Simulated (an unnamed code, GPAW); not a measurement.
# STM contrast on 2H-WS2 bilayer, AA

Aim: Tersoff-Hamann images of 2H-WS2 bilayer, AA at several biases.

Calculated with GPAW 26.7.0 and the unnamed code; unnamed-code plane waves; layer without images along its normal, relaxation of atoms and in-plane cell, with D3(BJ) dispersion; PAW set soft_1, in the first sound run; inputs show where later runs differ.

This is a report of a sequence of runs, with most program output left out.

## (1) The structure

The cell holds 6 atoms: 4 S and 2 W. Its edges and angles: a = 3.180 Å, b = 3.180 Å, c = 25.951 Å, α = 90.0°, β = 90.0°, γ = 120.0°. Regions: layer 1: 2H-WS2, 3 atoms (2 S and 1 W); layer 2: 2H-WS2, 3 atoms (2 S and 1 W). Vacuum lies along c.

## (2) Relaxation

The atoms are relaxed first, since the surface dipole, and with it the work function, follows the positions of the outer layers.

input.yaml

```yaml
crystal:
  lattice:
    - [3.18, 0.0, 0.0]
    - [-1.59, 2.753960784, 0.0]
    - [0.0, 0.0, 25.9512404664]
  atoms:
    - { symbol: S, position: [0.3333333333, 0.6666666667, 0.3082704278] }
    - { symbol: W, position: [0.0, 0.0, 0.3752348613] }
    - { symbol: S, position: [0.3333333333, 0.6666666667, 0.4421992948] }
    - { symbol: S, position: [0.3333333333, 0.6666666667, 0.5578007052] }
    - { symbol: W, position: [0.0, 0.0, 0.6247651387] }
    - { symbol: S, position: [0.3333333333, 0.6666666667, 0.6917295722] }
  periodic: [true, true, false]
kpoints:
  mp_grid: { grid: [12, 12, 1] }
hamiltonian:
  xc: pbe
  dispersion: d3bj
  pseudopotentials: { kind: paw, paw: { folder: soft_1 } }
scf:
  occupations: { method: fermi_dirac, width: 0.05 }
relax:
  f_tol: 0.01
  max_steps: 90
  cell: {}
```

Started as:

```console
> dft run input.yaml --threads 4 --pin off --max-ram 8192MiB --backend cpu --events-out ev --progress --plain --runs-dir out
```

The job ended after 34 s (4 threads of Arm Neoverse V2, shared host; peak memory 0.78 GiB; 2.2 min of CPU time).

Step by step:

| step | energy less that of the first step (eV) | largest force component (eV/Å) | volume (Å³) |
| --- | --- | --- | --- |
| 1 | 0.0000 | 3.0760 | 382.73 |
| 2 | -1.0673 | 0.2850 | 379.03 |
| 3 | -1.0731 | 0.2239 | 377.94 |
| 4 | -1.0817 | 0.0424 | 377.75 |
| 5 | -1.0820 | 0.0175 | 377.24 |
| 6 | -1.0820 | 0.0048 | 377.25 |
| 7* | -1.0816 | 0.0049 | 377.25 |

Relaxation steps marked * repeat the geometry before them on a plane-wave basis chosen anew for their cell, so energy and pressure can jump there.

The run keeps the 12 symmetry operations that it works with, so distortions that break them were not tested.

| cell as run | before | after | change |
| --- | --- | --- | --- |
| a (Å) | 3.180 | 3.157 | -0.7 % |
| b (Å) | 3.180 | 3.157 | -0.7 % |

The atoms that moved most (Å, along periodic axes as changes of fractional coordinates times the final cell, across vacuum about the mean position):

| atom | dx | dy | dz | length |
| --- | --- | --- | --- | --- |
| S3 | 0.000 | 0.000 | -0.260 | 0.260 |
| S4 | 0.000 | 0.000 | 0.260 | 0.260 |
| W2 | 0.000 | 0.000 | -0.097 | 0.097 |
| W5 | 0.000 | 0.000 | 0.097 | 0.097 |
| S1 | 0.000 | 0.000 | 0.064 | 0.064 |
| S6 | 0.000 | 0.000 | -0.064 | 0.064 |

The relaxed structure:

```xyz
6
Lattice="3.1572 0.0000 0.0000 -1.5786 2.7342 0.0000 0.0000 0.0000 43.7025" Properties=species:S:1:pos:R:3
S     0.0000    1.8228    8.0638
W     0.0000    0.0000    9.6405
S     0.0000    1.8228   11.2156
S     0.0000    1.8228   14.7356
W     0.0000    0.0000   16.3107
S     0.0000    1.8228   17.8874
```

Numbers from this step:

```
free energy         : -24387.1047 eV
gap by band count   : 1.653 eV
symmetry operations : 12
```

The relaxation lowered the energy of the cell by 1.08 eV.

## (3) The slab's potential

The work function is the vacuum plateau of the electrostatic potential less the Fermi level; a dipole layer lets the two faces have plateaus of their own.

This step: GPAW, PAW setups; slab in vacuum (GPAW 26.7.0).

The cell differs from the one that the last finished run ended in (c 43.702 → 25.824 Å).

run.py

```python
import json
import numpy as np
from ase import Atoms
from ase.dft.stm import STM
from gpaw import GPAW, PW

slab = Atoms(
    ['S', 'W', 'S', 'S', 'W', 'S'],
    positions=[
        [-0.00000, 1.82279, 8.00000],
        [-0.00000, -0.00000, 9.57667],
        [-0.00000, 1.82279, 11.15179],
        [-0.00000, 1.82279, 14.67179],
        [-0.00000, -0.00000, 16.24690],
        [-0.00000, 1.82279, 17.82357]],
    cell=[[3.15716, -0.0, 0.0], [-1.57858, 2.73418, 0.0], [0.0, 0.0, 25.8236]],
    pbc=[True, True, False])

slab.calc = GPAW(mode=PW(400), xc='PBE', kpts={'size': (12, 12, 1), 'gamma': True},
                 occupations={'name': 'fermi-dirac', 'width': 0.05}, nbands='160%',
                 convergence={'density': 1e-05}, maxiter=200,
                 poissonsolver={'dipolelayer': 'xy'},
                 symmetry={'tolerance': 1e-3}, txt='slab.txt')
result = {}
energy = slab.get_potential_energy()
fermi = slab.calc.get_fermi_level()
v = slab.calc.get_electrostatic_potential().mean((0, 1)) - fermi
n = slab.calc.get_pseudo_density().mean((0, 1))
L = slab.cell[2, 2]
z = np.arange(len(v)) * L / len(v)
low, high = slab.positions[:, 2].min(), slab.positions[:, 2].max()
below, above = np.interp([low - 5.8, high + 5.8], z, v)
slopes = [np.interp(x, z, np.gradient(v, z)) for x in (low - 5.8, high + 5.8)]
eps = np.array([[slab.calc.get_eigenvalues(k, s) for k in range(len(slab.calc.get_ibz_k_points()))]
                for s in range(slab.calc.get_number_of_spins())]) - fermi
top, bottom = eps[eps < 0].max(), eps[eps > 0].min()
dipole = slab.get_dipole_moment()[2]
print(f'energy {energy:.4f} eV, Fermi level {fermi:.4f} eV, dipole {dipole:.5f} e A')
print(f'potential 5.8 A off the faces, from the Fermi level: lower {below:.4f} eV, upper {above:.4f} eV')
print(f'slope of the potential there: lower {slopes[0]:.5f}, upper {slopes[1]:.5f} eV/A')
print(f'nearest levels on the mesh: {top:.4f} and {bottom:.4f} eV')
print('magnetic moment', round(slab.get_magnetic_moment(), 3))
result.update(energy=energy, fermi=fermi, dipole=dipole, below=below, above=above, slopes=slopes, edges=[top, bottom],
              z=z.tolist(), v=v.tolist(), n=n.tolist(), positions=slab.positions.tolist(),
              forces=slab.get_forces(apply_constraint=False).tolist(), moments=slab.get_magnetic_moments().tolist())

# Images need the states of the whole zone, up to time reversal
slab.calc = slab.calc.fixed_density(symmetry={'point_group': False}, txt='states.txt', nbands='280%',
                                    convergence={'bands': 'CBM+2.3'})
stm = STM(slab)
result['stm'] = []
for bias in [-1.5, 2.0]:
    height = high + 3.5
    current = stm.get_averaged_current(bias, height)
    x, y, h = stm.scan(bias, current)
    i, f = divmod(height / L * stm.ldos.shape[2], 1)
    I = abs((1 - f) * stm.ldos[:, :, int(i)] + f * stm.ldos[:, :, int(i) + 1])
    print(f'bias {bias} V: mean current at 3.5 A {current:.4e}, corrugation {np.ptp(h):.4f} A')
    result['stm'].append(dict(bias=bias, current=current, h=(h - high).tolist(), I=I.tolist()))
json.dump(result, open('result.json', 'w'))
```

Started as:

```console
> OMP_NUM_THREADS=1 OPENBLAS_NUM_THREADS=1 python run.py
```

Numbers from this step:

- dipole along the normal: -4.81e-4 e·Å
- levels nearest the Fermi level on the mesh: -0.7938, 0.8582 eV from the Fermi level
- upper work function: 4.718 eV
- lower work function: 4.707 eV
- corrugation -1.5: 0.1046 Å
- corrugation 2: 0.01438 Å
- upper ionisation energy: 5.512 eV

Table of electrostatic potential energy of an electron (without an applied field's), less the Fermi level, planar mean by z:

| z (Å) | electrostatic potential energy of an electron (without an applied field's), less the Fermi level, planar mean (eV) |
| --- | --- |
| 0.0 | 4.71 |
| 0.5 | 4.71 |
| 1.0 | 4.71 |
| 1.5 | 4.71 |
| 2.0 | 4.71 |
| 2.5 | 4.71 |
| 3.0 | 4.71 |
| 3.5 | 4.71 |
| 4.0 | 4.71 |
| 4.5 | 4.71 |
| 5.0 | 4.70 |
| 5.5 | 4.69 |
| 6.0 | 4.61 |
| 6.5 | 4.25 |
| 7.0 | 2.49 |
| 7.5 | -5.41 |
| 8.0 | -19.8 |
| 8.5 | -8.70 |
| 9.0 | -11.6 |
| 9.5 | -24.4 |
| 10.0 | -15.9 |
| 10.5 | -7.42 |
| 11.0 | -18.0 |
| 11.5 | -10.3 |
| 12.0 | 1.06 |
| 12.5 | 3.85 |
| 13.0 | 4.21 |
| 13.5 | 3.32 |
| 14.0 | -1.45 |
| 14.5 | -16.7 |
| 15.0 | -12.8 |
| 15.5 | -8.26 |
| 16.0 | -21.2 |
| 16.5 | -21.0 |
| 17.0 | -8.14 |
| 17.5 | -13.0 |
| 18.0 | -16.5 |
| 18.5 | -1.31 |
| 19.0 | 3.44 |
| 19.5 | 4.46 |
| 20.0 | 4.66 |
| 20.5 | 4.71 |
| 21.0 | 4.72 |
| 21.5 | 4.72 |
| 22.0 | 4.72 |
| 22.5 | 4.72 |
| 23.0 | 4.72 |
| 23.5 | 4.72 |
| 24.0 | 4.72 |
| 24.5 | 4.72 |
| 25.0 | 4.72 |
| 25.5 | 4.72 |

The pseudo valence density, planar mean by z:

| z (Å) | pseudo valence density, planar mean (e/Å³) |
| --- | --- |
| 4.5 | 5.2e-5 |
| 5.0 | 2.4e-4 |
| 5.5 | 0.00112 |
| 6.0 | 0.00517 |
| 6.5 | 0.0263 |
| 7.0 | 0.124 |
| 7.5 | 0.363 |
| 8.0 | 0.411 |
| 8.5 | 0.523 |
| 9.0 | 0.635 |
| 9.5 | 1.46 |
| 10.0 | 0.858 |
| 10.5 | 0.518 |
| 11.0 | 0.470 |
| 11.5 | 0.404 |
| 12.0 | 0.185 |
| 12.5 | 0.0441 |
| 13.0 | 0.0236 |
| 13.5 | 0.0751 |
| 14.0 | 0.274 |
| 14.5 | 0.413 |
| 15.0 | 0.515 |
| 15.5 | 0.528 |
| 16.0 | 1.18 |
| 16.5 | 1.17 |
| 17.0 | 0.524 |
| 17.5 | 0.514 |
| 18.0 | 0.412 |
| 18.5 | 0.271 |
| 19.0 | 0.0729 |
| 19.5 | 0.0151 |
| 20.0 | 0.00294 |
| 20.5 | 6.4e-4 |
| 21.0 | 1.4e-4 |

Tip height over the top atom over a1 and a2. Sample bias -1.5 V, constant current at the mean current 3.5 Å over the top atom.

Ten even steps from '0' (3.45 Å) to '9' (3.56 Å):
```
001245666542100
112468888642110
224789998742211
246899998642222
458999998543333
468999986433333
468999864333333
468888643333333
456765433333333
444444333333333
222223333333333
211223333333332
101123333333321
000123333333210
001224444442210
```
Columns: a1 from 0 to 0.933; rows upwards: a2 from 0 to 0.933.

Local density of states summed over the bias window over a1 and a2. Sample bias -1.5 V, constant height 3.5 Å over the top atom.

Ten even steps from '0' (4.51 × 1e-6 arbitrary) to '9' (5.73 × 1e-6 arbitrary):
```
001245666542100
112467887642110
124689998642111
346899998643222
457999997543333
468999986433333
468999864333333
467887643333333
456665433333333
444444333333333
322233333333333
111123333333332
101123333333321
000123333333210
001134444443110
```
Columns: a1 from 0 to 0.933; rows upwards: a2 from 0 to 0.933.

Tip height over the top atom over a1 and a2. Sample bias 2 V, constant current at the mean current 3.5 Å over the top atom.

Values in Å, 15 rows by 15 columns:
```
3.495 3.495 3.495 3.498 3.501 3.503 3.502 3.501 3.502 3.503 3.501 3.498 3.495 3.495 3.495
3.496 3.495 3.497 3.501 3.505 3.506 3.505 3.505 3.506 3.505 3.501 3.497 3.495 3.496 3.496
3.497 3.498 3.501 3.505 3.508 3.508 3.508 3.508 3.508 3.505 3.501 3.498 3.497 3.498 3.498
3.499 3.501 3.505 3.508 3.509 3.508 3.508 3.509 3.508 3.505 3.501 3.499 3.499 3.499 3.499
3.501 3.503 3.506 3.508 3.508 3.508 3.508 3.508 3.506 3.503 3.501 3.500 3.499 3.499 3.500
3.501 3.502 3.505 3.508 3.508 3.508 3.508 3.505 3.502 3.501 3.499 3.498 3.497 3.498 3.499
3.499 3.501 3.505 3.508 3.509 3.508 3.505 3.501 3.499 3.498 3.497 3.496 3.496 3.497 3.498
3.499 3.502 3.506 3.508 3.508 3.506 3.502 3.499 3.497 3.496 3.496 3.496 3.496 3.496 3.497
3.501 3.503 3.505 3.505 3.505 3.503 3.501 3.498 3.496 3.496 3.496 3.496 3.496 3.496 3.498
3.501 3.501 3.501 3.501 3.501 3.501 3.499 3.497 3.496 3.496 3.496 3.496 3.496 3.497 3.499
3.499 3.498 3.497 3.498 3.499 3.500 3.498 3.496 3.496 3.496 3.496 3.496 3.496 3.498 3.500
3.497 3.495 3.495 3.497 3.499 3.499 3.497 3.496 3.496 3.496 3.496 3.496 3.497 3.499 3.499
3.496 3.495 3.496 3.498 3.499 3.499 3.498 3.497 3.496 3.496 3.497 3.498 3.499 3.499 3.498
3.495 3.495 3.496 3.498 3.499 3.500 3.499 3.498 3.497 3.498 3.499 3.500 3.499 3.498 3.496
3.496 3.495 3.496 3.497 3.499 3.501 3.501 3.499 3.499 3.501 3.501 3.499 3.497 3.496 3.495
```
Columns: a1 from 0 to 0.933; rows upwards: a2 from 0 to 0.933.

Local density of states summed over the bias window over a1 and a2. Sample bias 2 V, constant height 3.5 Å over the top atom.

Ten even steps from '_' (8.71 × 1e-5 arbitrary) to '@' (8.92 × 1e-5 arbitrary):
```
______::==++++==++++==::______
____..==**########**==..____..
..::==##@@@@%%@@@@##==::..::::
--==**@@@@@@@@@@@@**==--------
==++##@@@@@@@@@@##++==--::::--
==++##%%@@@@%%##++==--::..::--
--==##@@@@@@##==--::........::
--++##@@@@##++--..............
==++**##**++==::..__....__..::
============--..............--
--::..::----::............::--
..____..--::......__......::--
______::--::::........::::--::
____..::------::..::------::..
______..--====----====--..____
```
Columns: a1 from 0 to 0.933; rows upwards: a2 from 0 to 0.933.

Force by atom:

| atom | x (eV/Å) | y (eV/Å) | z (eV/Å) | size |
| --- | --- | --- | --- | --- |
| S1 | 0.000 | 0.000 | -0.129 | 0.129 |
| W2 | 0.000 | 0.000 | -0.053 | 0.053 |
| S3 | 0.000 | 0.000 | 0.018 | 0.018 |
| S4 | 0.000 | 0.000 | -0.018 | 0.018 |
| W5 | 0.000 | 0.000 | 0.053 | 0.053 |
| S6 | 0.000 | 0.000 | 0.129 | 0.129 |

The layer is gapped, so the Fermi level lies somewhere inside the gap, set by smearing and numerics, and these work functions are no property of the material; the band edges below the vacuum level are. The potential is flat to 1.5e-5 eV/Å where it is read, so the vacuum is wide enough. The geometry is the other program's minimum (found with a dispersion term); here the largest force on a free atom is 0.13 eV/Å.

## (4) A second plane-wave code

A second program with its own datasets checks the number independently.

This step: unnamed-code plane waves; slab in vacuum with a dipole correction; PAW set soft_1 (unnamed code).

input.yaml

```yaml
crystal:
  lattice:
    - [3.1571645482, 0.0, 0.0]
    - [-1.5785822741, 2.7341847026, 0.0]
    - [0.0, 0.0, 43.7024809307]
  atoms:
    - { symbol: S, position: [0.3333333333, 0.6666666667, 0.184516596] }
    - { symbol: W, position: [0.0, 0.0, 0.2205939553] }
    - { symbol: S, position: [0.3333333333, 0.6666666667, 0.2566358197] }
    - { symbol: S, position: [0.3333333333, 0.6666666667, 0.3371803645] }
    - { symbol: W, position: [0.0, 0.0, 0.3732222289] }
    - { symbol: S, position: [0.3333333333, 0.6666666667, 0.4092995882] }
kpoints:
  mp_grid: { grid: [12, 12, 1] }
hamiltonian:
  xc: pbe
  pseudopotentials: { kind: paw, paw: { folder: soft_1 } }
scf:
  occupations: { method: fermi_dirac, width: 0.05 }
efield:
  axis: 3
  dipole_correction: true
  ramp_width: 0.05
output:
  forces: true
  write_potential: true
  write_density: true
  volumetric_format: npy
  elf: true
```

Started as:

```console
> dft run input.yaml --threads 4 --pin off --max-ram 8192MiB --backend cpu --events-out ev --progress --plain --runs-dir out
```

Wall time 6.5 s (4 threads); peak memory 0.78 GiB.

This step gave:

```yaml
free_energy: -24385.0049 eV
symmetry_operations: 6
upper_work_function: 4.704 eV
dipole_along_the_normal: 1.54e-4 e·Å
dipole_field: 7.38e-5 V/Å
vacuum_level_above: 4.721 eV
vacuum_level_below: 4.724 eV
```

The electrostatic potential energy of an electron (with the applied field's), less the Fermi level, planar mean oscillates, so the rows of the table below give means over windows of 2 Å about each position, cut where the curve ends. Its maxima inside the range that stand out by 2 % of the span (Å: eV): 8.7: -7.70, 10.5: -7.85, 13.0: 4.23, 15.4: -7.78, 17.2: -7.72. Its minima: 8.2: -9.82, 9.6: -15.9, 11.1: -9.84, 14.9: -9.84, 16.3: -15.9, 17.8: -9.83.

The electrostatic potential energy of an electron (with the applied field's), less the Fermi level, planar mean by z; means over each step:

| z (Å) | electrostatic potential energy of an electron (with the applied field's), less the Fermi level, planar mean (eV) |
| --- | --- |
| 0 | 4.71 |
| 2 | 4.71 |
| 4 | 4.70 |
| 6 | 4.41 |
| 8 | -6.30 |
| 10 | -12.0 |
| 12 | -1.79 |
| 14 | -2.13 |
| 16 | -12.0 |
| 18 | -5.99 |
| 20 | 4.45 |
| 22 | 4.70 |
| 24 | 4.71 |
| 26 | 4.71 |
| 28 | 4.71 |
| 30 | 4.71 |
| 32 | 4.71 |
| 34 | 4.71 |
| 36 | 4.71 |
| 38 | 4.71 |
| 40 | 4.71 |
| 42 | 4.71 |

Valence density, planar mean against z:

| z (Å) | valence density, planar mean (e/Å³) |
| --- | --- |
| 4 | 1.0e-5 |
| 6 | 0.00421 |
| 8 | 0.440 |
| 10 | 1.03 |
| 12 | 0.213 |
| 14 | 0.237 |
| 16 | 1.09 |
| 18 | 0.434 |
| 20 | 0.00362 |
| 22 | 8.5e-6 |

Force by atom:

| atom | x (eV/Å) | y (eV/Å) | z (eV/Å) | size |
| --- | --- | --- | --- | --- |
| S1 | 0.000 | 0.000 | -0.112 | 0.112 |
| W2 | 0.000 | 0.000 | -0.053 | 0.053 |
| S3 | 0.000 | 0.000 | 0.001 | 0.001 |
| S4 | 0.000 | 0.000 | -0.001 | 0.001 |
| W5 | 0.000 | 0.000 | 0.053 | 0.053 |
| S6 | 0.000 | 0.000 | 0.112 | 0.112 |

ELF in the ca plane at fractional y = 0.667, with atoms of S within 0.2 Å of it. It is the smooth field of the valence electrons, not physical close to the nuclei.

Ten even steps from '0' (0.00) to '9' (0.94), each cell a mean:
```
00000000000000000122331233123321000012332233
00000000000000000012221233122210000011221133
00000000000000013567774222367775200367775222
00000000000000257998787423687899601799788522
00000000000001479994147423761289712897126622
00000000000001479993037423650289712896026622
00000000000000258998687423687799602798678522
00000000000000024678875222478876300478876322
```
Columns run along c (16.0 Å, from fractional 0.02 to 0.39 of the cell), rows up along a (3.2 Å). Atoms in or near the plane, at fractional coordinates: S at (0.18, 0.33), S at (0.26, 0.33), S at (0.34, 0.33).

[end of part 1 of 2]

[Logs are printed without paths, hosts, clocks, repeated set-up lines and the standing remarks that a program may print on its own settings, such as how far it seeks lower states.]

[Hosts, paths, dates, database ids (printed as entryN), source tags and the programs' standing remarks are cut or masked in the printed files.]
